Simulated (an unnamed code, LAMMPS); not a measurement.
# Glassy 85GeO2-7MgO-7K2O (mol %) (79 atoms): cheaper and dearer calculations compared, part 2 of 4

One fixed geometry of glassy 85GeO2-7MgO-7K2O (mol %) (79 atoms) is solved on a ladder of settings. A setting counts as converged where the r.m.s. difference of forces stays under 1 % of the r.m.s. force.

unnamed code; Kohn-Sham DFT, PBE, PAW (set soft_2), plane waves.

The cell: 23 Ge, 2 Mg, 4 K and 50 O. The quench rate of 20 K/ps is many orders above laboratory rates. The starting topology of bonds comes from the classical model. Only the Γ point is sampled in the main run, in a cell whose shortest periodic width is 11 Å.

So far. Step 3 (Plane-wave single point): The r.m.s. force component of 1.3 eV/Å and the pressure of 6.2 GPa set the scale for the differences below.

## Step 4: Charge +1 (smearing 0.025 eV, spin polarised)

One electron is taken out with the atoms held, which probes the frontier levels; spin is allowed. Besides, the occupations change to fermi-dirac smearing of 0.025 eV.

File input.yaml:

```yaml
crystal:
  lattice:
    - [10.83984, 0.0, 0.0]
    - [0.0, 10.83984, 0.0]
    - [0.0, 0.0, 10.83984]
  atoms:
    [... the 79 atom lines of step 3 ...]
total_charge: 1
kpoints:
  mp_grid: { grid: [1, 1, 1] }
hamiltonian:
  xc: pbe
scf:
  occupations: { method: fermi_dirac, width: 0.025 }
output:
  forces: true
  stress: true
  populations: true
  dos:
    method: { smearing: { sigma: 0.1 } }
    de: 0.1
    projected: { site_lists: { Ge: [Ge], K: [K], Mg: [Mg], O: [O] } }
  eigenvalues: true
  write_density: true
  write_potential: true
  volumetric_format: npy
magnetization:
  spin_polarized: true
```

Run with:

```bash
$ dft run input.yaml --threads 4 --pin off --max-ram 8192MiB --backend cpu --events-out ev --progress --plain --runs-dir out
```

Numbers of over 12 decimals in the logs are rounded to 6 here.

The log of the run:

```text
[...]
Crystal: 79 atoms, lattice volume = 1273.704 Å³
Basis set: ecut = 420 eV, 24885 PW (Γ), exchange–correlation on 150×150×150 points (8 copies of the dense FFT grid, shifted against one another)
Bands: 418, of which v1, the nominal top of the filled ones, is band 339 counted from 1 (338 counted from 0)
Symmetry: 1 space group operations
[...]
k-points: 1
[...]
SCF iter   1: F=—  HF=-137183.743761 eV  |F-HF|=—  |Δ(HF+E_count)|=         —  Δρ=4.58e-2 (↑4.58e-2 ↓4.58e-2)  dr2=9.52e1  dr2_m=0.00e0  M=0.000 μB ∫|m|=0.000 μB  β_m=0.30  ethr=3.10e-3  ⟨swp⟩=6.0  Hψ=1614  notcnv=0  defer=52
[...]
spin=Collinear: Resta preconditioning applied to the charge; magnetization (m = ρ↑ − ρ↓) channel mixes plain (no charge-response kernel on spin).
SCF iter   2: F=—  HF=-137163.625684 eV  |F-HF|=—  |Δ(HF+E_count)|=    2.01e1  Δρ=2.76e-2 (↑2.76e-2 ↓2.76e-2)  dr2=3.44e1  dr2_m=0.00e0  M=0.000 μB ∫|m|=0.000 μB  β_m=0.45  ethr=3.10e-3  ⟨swp⟩=2.0  Hψ=652  notcnv=0  defer=70
SCF iter   3: F=—  HF=-137157.266745 eV  |F-HF|=—  |Δ(HF+E_count)|=    6.36e0  Δρ=1.88e-2 (↑1.88e-2 ↓1.88e-2)  dr2=1.94e1  dr2_m=0.00e0  M=0.000 μB ∫|m|=0.000 μB  β_m=0.41  ethr=3.10e-3  ⟨swp⟩=3.0  Hψ=1172  notcnv=0  defer=75
[...]
SCF iter  31: F=—  HF=-137153.761923 eV  |F-HF|=—  |Δ(HF+E_count)|=  8.73e-10  Δρ=9.64e-7 (↑1.64e-7 ↓9.64e-7)  dr2=1.87e-8  dr2_m=2.75e-9  M=0.985 μB ∫|m|=1.079 μB  β_m=0.25  ethr=4.72e-12  ⟨swp⟩=7.0  Hψ=3886  notcnv=0
SCF iter  32: F=-137153.761923 eV  HF=-137153.761923 eV  |F-HF|=1.92e-9  |Δ(HF+E_count)|=  3.78e-10  Δρ=3.73e-7 (↑1.24e-7 ↓3.73e-7)  dr2=2.56e-9  dr2_m=4.74e-10  M=0.985 μB ∫|m|=1.079 μB  ethr=2.77e-12  ⟨swp⟩=6.0  Hψ=3550  notcnv=0
SCF 1 converged in 32 iterations: F = -137153.761923 eV  dr2 = 2.56e-9
[...]
SCF converged after 32 iterations
Magnetization: 0.9850 μB (338.9925 up, 338.0075 down)
Absolute magnetization: 1.0797 μB (∫|ρ↑−ρ↓|, with the PAW one-centre terms)
[...]
Per-site moments (μB) at R_I (Å): [(-5.362469998445993e-5, 0.703549), (-0.000142446, 0.698692), (2.7178800560261454e-5, 0.693488), (-9.134454785571203e-6, 0.703643), (1.0615338412867676e-5, 0.702670), [...]
Free energy (F): -137153.761923 eV
[...]
Internal energy: -137153.722119 eV  (E = F + TS)
E sigma→0 (E₀):  -137153.742021 eV
Entropy (-TS):   -0.039804 eV (-0.504 meV/atom)
Fermi energy:    3.333807 eV
[...]
Σ components = -137153.761923   (vs F -137153.761923, Δ=0.00e0)
--- Forces (eV/Å), atoms counted from 1 ---
  atom   1  Ge     0.01788707     1.58170307    -0.05408509
  atom   2  Ge    -1.79752148     0.63827913     0.19594043
  atom   3  Ge     0.73980433    -0.21524699    -1.22122049
  atom   4  Ge     0.68747347    -0.19758530     0.76870517
[...]
atom  79  O      0.92050164     1.34663888    -1.53479852
  max |Σ_I F_I| component: 8.01e-6 eV/Å
--- Stress (GPa, compression-positive) ---
        5.299615       0.813658      -0.398943
        0.813658       7.995047      -0.609568
       -0.398943      -0.609567       5.875454
  P = ⅓ Tr σ = 6.3900 GPa (63.900 kbar)
--- Band table (eV) ---
[...]
--- Löwdin populations: 79 sites ---
  site symbol       q [e]    m [muB]
     0     Ge     12.3404    -0.0007
     1     Ge     12.3845    -0.0043
     2     Ge     12.3312    -0.0003
[...]
78      O      6.7524     0.0030
  spilling = 0.005202 (of n_electrons = 677.000000)
```

It took 98 s on 4 threads of Arm Neoverse V1, shared host; peak memory 2.9 GiB.

The program notes that spin was on with no starting moments and the stability of the SCF solution was not settled.

Keys that differ from the reference: magnetization.spin_polarized = true, scf.occupations.width = 0.025 and total_charge = 1.

Forces differ from the reference by 242 meV/Å r.m.s., 19 % of their size. It took 98 s and 32 cycles; the reference's time can't be set against it, since the two runs asked for unlike analyses. The charged cell sits on a uniform background, and 3 levels, counted over both spins, are partly filled, with a moment of 0.98 μB; smearing, self-interaction or a start without moments can each leave the charge so.

Numbers from this run:

```
free energy                             : -137153.7619 eV
free energy per atom                    : -1736.1236 eV/atom
SCF cycles                              : 32
pressure                                : 6.39 GPa
r.m.s. force component                  : 1.239 eV/Å
longest force                           : 5.933 eV/Å
Fermi energy                            : 3.334 eV
levels partly filled by over 2 per cent : 3
total moment                            : 0.985 μB
absolute moment                         : 1.08 μB
spilling of the projection              : 0.005202
```

Length of the force by element and coordination:

| element | coordination | atoms | mean length of the force (eV/Å) | spread | least | most |
| --- | --- | --- | --- | --- | --- | --- |
| Ge | all | 23 | 2.34 | 1.07 | 0.658 | 5.93 |
| Ge | 4 | 21 | 2.41 | 1.09 | 0.658 | 5.93 |
| Ge | 5 | 2 | 1.68 | 0.501 | 1.17 | 2.18 |
| K | all | 4 | 0.306 | 0.122 | 0.157 | 0.497 |
| Mg | all | 2 | 0.97 | 0.0907 | 0.879 | 1.06 |
| Mg | 3 | 1 | 0.879 | 0 | 0.879 | 0.879 |
| Mg | 4 | 1 | 1.06 | 0 | 1.06 | 1.06 |
| O | all | 50 | 1.88 | 0.797 | 0.677 | 4.41 |
| O | 2 | 34 | 1.84 | 0.844 | 0.677 | 4.41 |
| O | 3 | 15 | 1.96 | 0.694 | 1.01 | 3.45 |
| O | 4 | 1 | 2.22 | 0 | 2.22 | 2.22 |

Löwdin charges by element and coordination (they lack the spilled electrons, 0.045 e an atom on average):

| element | coordination | atoms | mean charge (e) | spread | least | most |
| --- | --- | --- | --- | --- | --- | --- |
| Ge | all | 23 | 1.62 | 0.0387 | 1.52 | 1.68 |
| Ge | 4 | 21 | 1.62 | 0.039 | 1.52 | 1.68 |
| Ge | 5 | 2 | 1.59 | 0.0095 | 1.58 | 1.60 |
| K | all | 4 | 0.876 | 0.0088 | 0.863 | 0.887 |
| Mg | all | 2 | 1.64 | 0.0062 | 1.63 | 1.65 |
| Mg | 3 | 1 | 1.65 | 0 | 1.65 | 1.65 |
| Mg | 4 | 1 | 1.63 | 0 | 1.63 | 1.63 |
| O | all | 50 | -0.791 | 0.0683 | -1.02 | -0.688 |
| O | 2 | 34 | -0.766 | 0.0357 | -0.915 | -0.688 |
| O | 3 | 15 | -0.847 | 0.0906 | -1.02 | -0.757 |
| O | 4 | 1 | -0.791 | 0 | -0.791 | -0.791 |

Magnetic moments by element and coordination:

| element | coordination | atoms | mean moment (μB) | spread | least | most |
| --- | --- | --- | --- | --- | --- | --- |
| Ge | all | 23 | -1.0e-4 | 2.0e-4 | -8.0e-4 | 1.0e-4 |
| Ge | 4 | 21 | 0 | 1.0e-4 | -3.0e-4 | 1.0e-4 |
| Ge | 5 | 2 | -5.0e-4 | 3.0e-4 | -8.0e-4 | -3.0e-4 |
| K | all | 4 | 0 | 0 | 0 | 1.0e-4 |
| Mg | all | 2 | -3.0e-4 | 2.0e-4 | -4.0e-4 | -1.0e-4 |
| Mg | 3 | 1 | -4.0e-4 | 0 | -4.0e-4 | -4.0e-4 |
| Mg | 4 | 1 | -1.0e-4 | 0 | -1.0e-4 | -1.0e-4 |
| O | all | 50 | 0.0157 | 0.0327 | 0 | 0.142 |
| O | 2 | 34 | 0.0156 | 0.0326 | 0 | 0.142 |
| O | 3 | 15 | 0.0169 | 0.0339 | 0 | 0.134 |
| O | 4 | 1 | 2.0e-4 | 0 | 2.0e-4 | 2.0e-4 |

States in the cell by windows of 1 eV, zero at the Fermi level; the larger projections on atomic orbitals stand beside the total:

| from (eV) | to (eV) | total up | total down | O p | Ge p | Ge s |
| --- | --- | --- | --- | --- | --- | --- |
| -10 | -9 | 4.1 | 4.0 | 4.7 | 0.3 | 2.5 |
| -9 | -8 | 5.1 | 5.1 | 6.0 | 0.7 | 2.6 |
| -8 | -7 | 6.2 | 6.2 | 7.7 | 1.3 | 2.4 |
| -7 | -6 | 5.7 | 5.7 | 7.7 | 1.8 | 1.2 |
| -6 | -5 | 13.9 | 13.8 | 20.5 | 6.3 | 0.3 |
| -5 | -4 | 7.8 | 7.7 | 11.8 | 3.0 | 0.2 |
| -4 | -3 | 17.2 | 17.1 | 27.9 | 3.6 | 0.4 |
| -3 | -2 | 26.2 | 25.9 | 46.7 | 2.7 | 0.2 |
| -2 | -1 | 34.0 | 33.5 | 64.2 | 1.4 | 0.1 |
| -1 | 0 | 27.9 | 28.1 | 54.2 | 0.6 | 0.1 |
| 0 | 1 | 0.0 | 1.1 | 1.1 | 0.0 | 0.0 |
| 1 | 2 | 0.6 | 0.6 | 0.1 | 0.1 | 0.5 |
| 2 | 3 | 0.4 | 0.4 | 0.1 | 0.1 | 0.4 |
| 3 | 4 | 3.0 | 3.0 | 1.1 | 1.2 | 2.3 |
| 4 | 5 | 5.3 | 5.3 | 1.9 | 1.6 | 3.6 |

Between -26 and -10 eV lie 358 more states.

The levels nearest the highest filled one (over half full), pooled over k-points and spins:

| level less the highest filled one (eV) | occupation |
| --- | --- |
| -0.140 | 0.999 |
| -0.134 | 0.998 |
| -0.0997 | 0.994 |
| -0.0945 | 0.992 |
| -0.0335 | 0.92 |
| 0 | 0.75 |
| 0.0433 | 0.347 |
| 2.02 | 0 |
| 2.02 | 0 |
| 3.33 | 0 |
| 3.33 | 0 |
| 3.46 | 0 |

Spin density in the ab plane at fractional z = 0.369, with atoms of Ge and Mg and O within 0.2 Å of it.

Ten even steps from '0' (0.00 e/Å³) to '9' (0.12 e/Å³), each cell a mean:
```
000000000000000000000000000000
000000000000000000000000000000
000000000000000000000000000000
000000000000000000000000000000
000000000000000000000000000000
000000000000000000000000000000
000000000000000000000000000000
000000000000000000000000000000
000000000000000000000000000000
000000000000000000000000000000
000000000000000000000000000000
000000000000000000000000000000
000299100000000000000000000000
000165000000000000000000000000
000000000000000220000000000000
000000000000000330000000000000
000000000000000000000000000000
000000000200000000000000000000
000000001310000000000000000000
000000000000000000000000000000
000000000000000000000000000000
000000000000000000000000000000
000000000000000000000000000000
000000000000000000000000000000
```
Columns run along a (10.8 Å), rows up along b (10.8 Å). Atoms in or near the plane, at fractional coordinates: Ge at (0.46, 0.22), Ge at (0.10, 0.94), Ge at (0.90, 0.15), Mg at (0.07, 0.62), O at (0.03, 0.24), O at (0.30, 0.24), O at (0.17, 0.46), O at (0.53, 0.36), O at (0.16, 0.80), O at (0.94, 0.00).

Valence density in the ab plane at fractional z = 0.369, with atoms of Ge and Mg and O within 0.2 Å of it. It is the smooth field of the valence electrons, not physical close to the nuclei.

Ten steps, logarithmic in the rise over the least value, from '_' (0 e/Å³) to '@' (25 e/Å³), each cell a mean:
```
--==##%%++::________......________________________..--++**++
::==%%@@**::______..------..________________________..::--::
..::==++--::..__..::==++==::________________________________
__..::==++++--....::--==--..________________________________
____::++####++----==--::..__________________________________
____::==**++==--**##++::..__________________________________
____..::::::::::++**==::..__________________________________
__--==::..____..::----==--..________________________________
--%%@@**..______..::==++==::..______________________________
--##%%**..________..::----..____________..::::::..__________
__::--::......______........____________..------..__________
____..--==++--..________..::..__________..::::::..__________
____..==**##++::..________........________......____________
____..--++**==::__________..::----::..______________________
____..::----::..__________::==****==::______________________
__....::====::........__..::==****++::______________________
--------==++--::------....::--====--..____________________..
++**++--::::::==****++----**##==::..____________..........--
****++--......--****++--==@@@@**::______________..::------==
====--..______::--==--::--****==::______________..==%%@@**--
......__________......__..::----::..____________..++@@@@**::
..________________________..::--::..______________::====--::
::......__________________....::::..______________..::====--
--::::--::..__________________..__________________..--****++
```
Columns run along a (10.8 Å), rows up along b (10.8 Å). Atoms in or near the plane, at fractional coordinates: Ge at (0.46, 0.22), Ge at (0.10, 0.94), Ge at (0.90, 0.15), Mg at (0.07, 0.62), O at (0.03, 0.24), O at (0.30, 0.24), O at (0.17, 0.46), O at (0.53, 0.36), O at (0.16, 0.80), O at (0.94, 0.00).

## Step 5: Cutoff 200 eV

A lower cutoff means fewer plane waves; the question is what that does to the forces. It goes from 420 to 200 eV.

input.yaml, the sections that differ from step 4:

```yaml
scf:
  occupations: { method: fermi_dirac, width: 0.05 }
output:
  forces: true
  stress: true
  populations: true
  dos:
    method: { smearing: { sigma: 0.1 } }
    de: 0.1
    projected: { site_lists: { Ge: [Ge], K: [K], Mg: [Mg], O: [O] } }
  eigenvalues: true
basis:
  ecutwfc: "200 eV"
# crystal, kpoints, hamiltonian: as in step 4
# total_charge: removed
# magnetization: removed
```

The log of the run:

```text
Warning: basis.ecutwfc = 200 eV is below the records' recommended 420 eV, and the density's cutoff is lower with it unless basis.ecutrho_ratio is high enough to keep the records' density cutoff: compare with a run at a higher cutoff
[...]
Crystal: 79 atoms, lattice volume = 1273.704 Å³
Basis set: ecut = 200 eV, 8217 PW (Γ), exchange–correlation on 100×100×100 points (8 copies of the dense FFT grid, shifted against one another)
Bands: 418, of which v1, the nominal top of the filled ones, is band 339 counted from 1 (338 counted from 0)
Symmetry: 1 space group operations
[...]
k-points: 1
[...]
SCF iter   1: F=—  HF=-136683.645843 eV  |F-HF|=—  |Δ(HF+E_count)|=         —  Δρ=1.26e-1  dr2=8.12e1  ethr=1.77e-3  ⟨swp⟩=5.0  Hψ=1498  notcnv=0  defer=71
[...]
SCF iter  12: F=-136617.847951 eV  HF=-136617.847951 eV  |F-HF|=2.47e-9  |Δ(HF+E_count)|=   1.78e-8  Δρ=6.20e-7  dr2=3.42e-9  ethr=1.47e-11  ⟨swp⟩=3.0  Hψ=973  notcnv=0
SCF 1 converged in 12 iterations: F = -136617.847951 eV  dr2 = 3.42e-9
[...]
SCF converged after 12 iterations
Free energy (F): -136617.847951 eV
[...]
Internal energy: -136617.847311 eV  (E = F + TS)
E sigma→0 (E₀):  -136617.847631 eV
Entropy (-TS):   -0.000640 eV (-0.008 meV/atom)
Fermi energy:    4.358672 eV
[...]
--- Forces (eV/Å), atoms counted from 1 ---
  atom   1  Ge     0.16562709     2.11669922    -0.42574963
  atom   2  Ge    -1.89032808     1.13099292     0.36639780
  atom   3  Ge     0.43405927     0.90054578    -0.99473626
  atom   4  Ge     0.90933766    -0.02126495     0.60646894
  atom   5  Ge     0.49544257    -0.17307392     0.68146772
  atom   6  Ge    -1.26830800    -1.30311429    -0.35968699
  atom   7  Ge     0.59515033    -2.09076150     0.36444682
  atom   8  Ge    -0.03968145     0.65361714     1.73570647
  atom   9  Ge    -5.49924700     0.22839843    -0.24272200
  atom  10  Ge     1.46623328     0.95436586    -0.62448170
  atom  11  Ge    -1.54288719    -2.59069007     2.03184637
  atom  12  Ge     0.45717822     1.10276823     0.73831265
  atom  13  Ge     1.27311453     2.70653505    -0.70265301
  atom  14  Ge     2.79355468     0.41360796     0.24913809
[...]
atom  78  O      0.23529468    -0.81114757     0.45481640
  atom  79  O      1.43174892     1.44661455    -1.84054069
  max |Σ_I F_I| component: 8.25e-4 eV/Å
--- Stress (GPa, compression-positive) ---
        5.474114       1.273116      -0.169918
        1.273116       7.800997      -0.861078
       -0.169917      -0.861077       6.303155
  P = ⅓ Tr σ = 6.5261 GPa (65.261 kbar)
--- Band table (eV) ---
[...]
--- Löwdin populations: 79 sites ---
  site symbol       q [e]
     0     Ge     12.2943
     1     Ge     12.3430
     2     Ge     12.2853
[...]
78      O      6.7754
  spilling = 0.005592 (of n_electrons = 678.000000)
```

Wall time 13 s (4 threads); peak memory 0.84 GiB; 48 s of CPU time.

The program notes that the cutoff lies under the one recommended for these potentials.

Forces differ from the reference by 322 meV/Å r.m.s., 25 % of their size, far over a tolerance of 1 %; the energy by +6738 meV/atom, the pressure by +0.36 GPa and the gap by -0.45 eV. The setting is coarser than the default on purpose.

## Step 6: Support functions low

The cell is solved in localised support functions.

This step: Kohn-Sham DFT, PBE, PAW (set soft_2), localised support functions (low) (unnamed code).

input.yaml: that of step 5 with these lines changed.

```diff
@@ -13,2 +13,4 @@
   occupations: { method: fermi_dirac, width: 0.05 }
+  eigensolver: { kind: { support_functions: { accuracy: low } } }
+  max_iter: 150
 output:
@@ -22,3 +24 @@
   eigenvalues: true
-basis:
-  ecutwfc: "200 eV"
```

The log of the run:

```text
Warning: scf.eigensolver.kind.support_functions: disabling space-group detection — the functions' gradient is summed over unrotated k-points, so no spatial operation reduces the k-mesh or symmetrises the density; time reversal is kept, so that k and −k are solved as one point where they differ and the mesh holds both, and exact exchange and, on two spinor components, a DFT+U term hold to it where the run has them: [...]
settings of this run that can trade accuracy for cost: scf.eigensolver.kind.support_functions; scf.eigensolver.kind.support_functions.accuracy: low [...]
[...]
Crystal: 79 atoms, lattice volume = 1273.704 Å³
Basis set: ecut = 420 eV, 24885 PW (Γ), exchange–correlation on 150×150×150 points (8 copies of the dense FFT grid, shifted against one another)
Bands: 407, of which v1, the nominal top of the filled ones, is band 339 counted from 1 (338 counted from 0)
Symmetry: 1 space group operations
k-points: 1
[...]
SCF iter   1: F=—  HF=-137138.469329 eV  |F-HF|=—  |Δ(HF+E_count)|=         —  Δρ=9.94e-2  dr2=9.76e1  ethr=1.00e-1
[...]
SCF iter  11: F=—  HF=-137150.704583 eV  |F-HF|=—  |Δ(HF+E_count)|=   3.81e-3  Δρ=4.29e-5  dr2=2.10e-5  ethr=1.45e-8  κ⁻¹=1.9e-5(r=7)
SCF iter  12: F=-137150.707520 eV  HF=-137150.707525 eV  |F-HF|=5.40e-6  |Δ(HF+E_count)|=   2.94e-3  Δρ=2.09e-5  dr2=5.99e-6  ethr=3.09e-9
SCF 1 converged in 12 iterations: F = -137150.740330 eV  dr2 = 5.99e-6
[...]
output.dos: on the support functions the solved levels are converged up to 6.624 eV from the Fermi level, so that the curves end at 6.024 eV, below the run's highest bands: a larger scf.n_extra_bands or scf.max_iter (beside forces or a stress its default or more) can extend them
SCF converged after 12 iterations
Stability not checked: this state was not tested for a lower state beside it, because the mixer in use, unlike msr1, does not test its closes by its own steps (another_mixer; see scf.mixing.algorithm and scf.lower_state_search)
Free energy (F): -137150.740330 eV
[...]
Internal energy: -137150.740320 eV  (E = F + TS)
E sigma→0 (E₀):  -137150.740325 eV
Entropy (-TS):   -0.000011 eV (-0.000 meV/atom)
Fermi energy:    4.630002 eV
[...]
Σ components = -137150.740330   (vs F -137150.740330, Δ=0.00e0)
--- Forces (eV/Å), atoms counted from 1 ---
  atom   1  Ge     0.00374774     1.85909362    -0.27064240
  atom   2  Ge    -1.96413990     1.31523776     0.07619231
  atom   3  Ge     0.57150683     0.22829592    -1.14986321
  atom   4  Ge     0.76223446    -0.13809567     0.77329727
[...]
atom  79  O      1.07274160     1.29519860    -1.97848095
  max |Σ_I F_I| component: 5.97e-3 eV/Å
--- Stress (GPa, compression-positive) ---
        5.038228       0.867336      -0.401838
        0.867331       7.482349      -0.772706
       -0.401839      -0.772705       5.723287
  P = ⅓ Tr σ = 6.0813 GPa (60.813 kbar)
--- Band table (eV) ---
[...]
--- Löwdin populations: 79 sites ---
  site symbol       q [e]
     0     Ge     12.3511
     1     Ge     12.4023
     2     Ge     12.3418
[...]
78      O      6.7551
  spilling = 0.005305 (of n_electrons = 678.000000)
[...]
```

The job ended after 2.2 min (4 threads; peak memory 2.9 GiB).

The program notes that the band table was not solved further than the SCF left it and it switched symmetry off.

Keys that differ from the reference: support_functions.accuracy = "low" and scf.max_iter = 150.

Forces differ from the reference by 5.1 meV/Å r.m.s., 0.40 % of their size, within a tolerance of 1 %; the energy by -7.6 meV/atom and the pressure by -0.083 GPa. It took 2.2 min and 12 cycles; the reference's time can't be set against it, since the two runs asked for unlike analyses.

(Continued in part 3 of 4.)

[Logs are printed without paths, hosts, clocks, repeated set-up lines and the standing remarks that a program may print on its own settings, such as how far it seeks lower states.]

[Hosts, paths, dates, database ids (printed as entryN), source tags and the programs' standing remarks are cut or masked in the printed files.]
